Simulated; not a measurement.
# Magnetic starts on TiS2 in the CdI2 structure

Several magnetic starts are tried on TiS2 in the CdI2 structure.

Main program and level: unnamed code; LDA with U = 2.4 eV on Ti d, ortho-atomic projectors; plane waves, U on orthogonalised atomic orbitals unless named otherwise, collinear spin, no spin–orbit coupling.

Report form: the programs' logs are mostly left out.

**1. Set-up**

The structure is trigonal, space group P-3m1 (No. 164). The conventional cell has a = 3.373 Å, b = 3.373 Å, c = 5.374 Å, α = 90.00°, β = 90.00°, γ = 120.00°. Ti has 6 S at 2.41 Å nearest. Nearest to S lie 3 Ti at 2.41 Å. CdI2 prototype, lattice guessed from radii. Farther neighbours and most contacts between anions are not listed.

This cell was built for the study (CdI2 prototype, lattice guessed from radii), not taken from an experiment; the compound need not form in this structure.

The cell was relaxed beforehand under PBEsol with U = 3 eV on Ti d, ortho-atomic projectors, D3(BJ) dispersion, from parallel moments.

**2. Which atoms carry moments**

One run in the crystal's own cell, under LDA with U = 2.4 eV on Ti d, ortho-atomic projectors, shows which elements keep a moment. Transition or f elements with 0.3 μB or more enter the spin model; moments induced on other atoms do not.

Input file input.yaml:

```yaml
crystal:
  lattice:
    - [3.372585477, 2.7872e-05, 0.0]
    - [-1.686316877, 2.920730764, 0.0]
    - [0.0, 0.0, 5.374326708]
  atoms:
    - { symbol: Ti, position: [0.0, 0.0, 0.0], spin: 1.0 }
    - { symbol: S, position: [0.333333333, 0.666666667, 0.263082935] }
    - { symbol: S, position: [0.666666667, 0.333333333, 0.736917065] }
magnetization:
  spin_polarized: true
kpoints:
  mp_grid: { grid: [9, 9, 5] }
hamiltonian:
  xc: lda
  hubbard:
    sites: [{ species: Ti, l: d, u_eff: 2.4 }]
    projectors: ortho-atomic
scf:
  occupations: { method: fermi_dirac, width: 0.05 }
output:
  eigenvalues: true
```

Launch:

```console
$ dft run input.yaml --threads 4 --pin off --max-ram 8192MiB --backend cpu --events-out ev --progress --plain --runs-dir out
```

Elapsed: 1.8 s, on 4 threads of Arm Neoverse V2, shared host; peak memory 0.38 GiB.

No atom keeps a moment above 0.05 μB.

The run ends non-magnetic; no element reaches 0.3 μB.

**3. Parallel start**

The parallel start is run again with a narrower occupation width, which is kinder to small moments.

input.yaml: that of step 2 with these lines changed.

```diff
@@ -19,3 +19,3 @@
 scf:
-  occupations: { method: fermi_dirac, width: 0.05 }
+  occupations: { method: fermi_dirac, width: 0.04 }
 output:
```

Elapsed: 1.9 s, on 4 threads; peak memory 0.38 GiB; 6.5 s of CPU time.

No atom keeps a moment above 0.05 μB.

The run ends non-magnetic.

**4. Compensated q=(0,1/2,0) +− start**

Some crystals lose a parallel moment but keep an opposed one, so this pattern is tried.

input.yaml, the sections that differ from step 3:

```yaml
crystal:
  lattice:
    - [3.372585477, 2.7872e-05, 0.0]
    - [-3.372633754, 5.841461528, 0.0]
    - [0.0, 0.0, 5.374326708]
  atoms:
    - { symbol: Ti, position: [0.0, 0.0, 0.0], spin: 1.0 }
    - { symbol: Ti, position: [0.0, 0.5, 0.0], spin: -1.0 }
    - { symbol: S, position: [0.333333333, 0.3333333335, 0.263082935] }
    - { symbol: S, position: [0.333333333, 0.8333333335, 0.263082935] }
    - { symbol: S, position: [0.666666667, 0.1666666665, 0.736917065] }
    - { symbol: S, position: [0.666666667, 0.6666666665, 0.736917065] }
kpoints:
  mp_grid: { grid: [10, 5, 5] }
output:
  eigenvalues: true
  write_density: true
  write_potential: true
  elf: true
  volumetric_format: npy
# magnetization, hamiltonian, scf: as in step 3
```

The job ended after 14 s (4 threads; peak memory 0.89 GiB).

No atom keeps a moment above 0.05 μB.

The run ends non-magnetic.

**5. Compensated q=(0,0,1/2) +− start**

This run holds the same structure in another cell (b 6.745 → 3.373 Å, c 5.374 → 10.749 Å).

input.yaml, the sections that differ from step 4:

```yaml
crystal:
  lattice:
    - [3.372585477, 2.7872e-05, 0.0]
    - [-1.686316877, 2.920730764, 0.0]
    - [0.0, 0.0, 10.748653416]
  atoms:
    - { symbol: Ti, position: [0.0, 0.0, 0.0], spin: 1.0 }
    - { symbol: Ti, position: [0.0, 0.0, 0.5], spin: -1.0 }
    - { symbol: S, position: [0.333333333, 0.666666667, 0.1315414675] }
    - { symbol: S, position: [0.333333333, 0.666666667, 0.6315414675] }
    - { symbol: S, position: [0.666666667, 0.333333333, 0.3684585325] }
    - { symbol: S, position: [0.666666667, 0.333333333, 0.8684585325] }
kpoints:
  mp_grid: { grid: [9, 9, 3] }
output:
  eigenvalues: true
# magnetization, hamiltonian, scf: as in step 4
```

Elapsed: 5.2 s, on 4 threads; peak memory 0.59 GiB; 20 s of CPU time.

No atom keeps a moment above 0.05 μB.

The run ends non-magnetic.

**6. Outcome**

| Item | Value |
| --- | --- |
| start “parallel +” | non-magnetic |
| start “compensated q=(0,1/2,0) +−” | non-magnetic |
| start “compensated q=(0,0,1/2) +−” | non-magnetic |

TiS2 in the CdI2 structure keeps no moment at this level from any start that finished. The cell was built from a prototype and relaxed; a distortion that needs a larger cell, or another structure that the compound may prefer, is not captured.

[Logs and program files are shortened in this print: banners, set-up blocks, solver, clock and traceback lines can be left out without a mark of their own.]

[Logs are printed without paths, hosts, clocks, repeated set-up lines and the standing remarks that a program may print on its own settings, such as how far it seeks lower states.]

[Hosts, paths, dates, database ids (printed as entryN), source tags and the programs' standing remarks are cut or masked in the printed files.]

[Where a cell is said to come from a database of computed structures, the database is the Materials Project.]
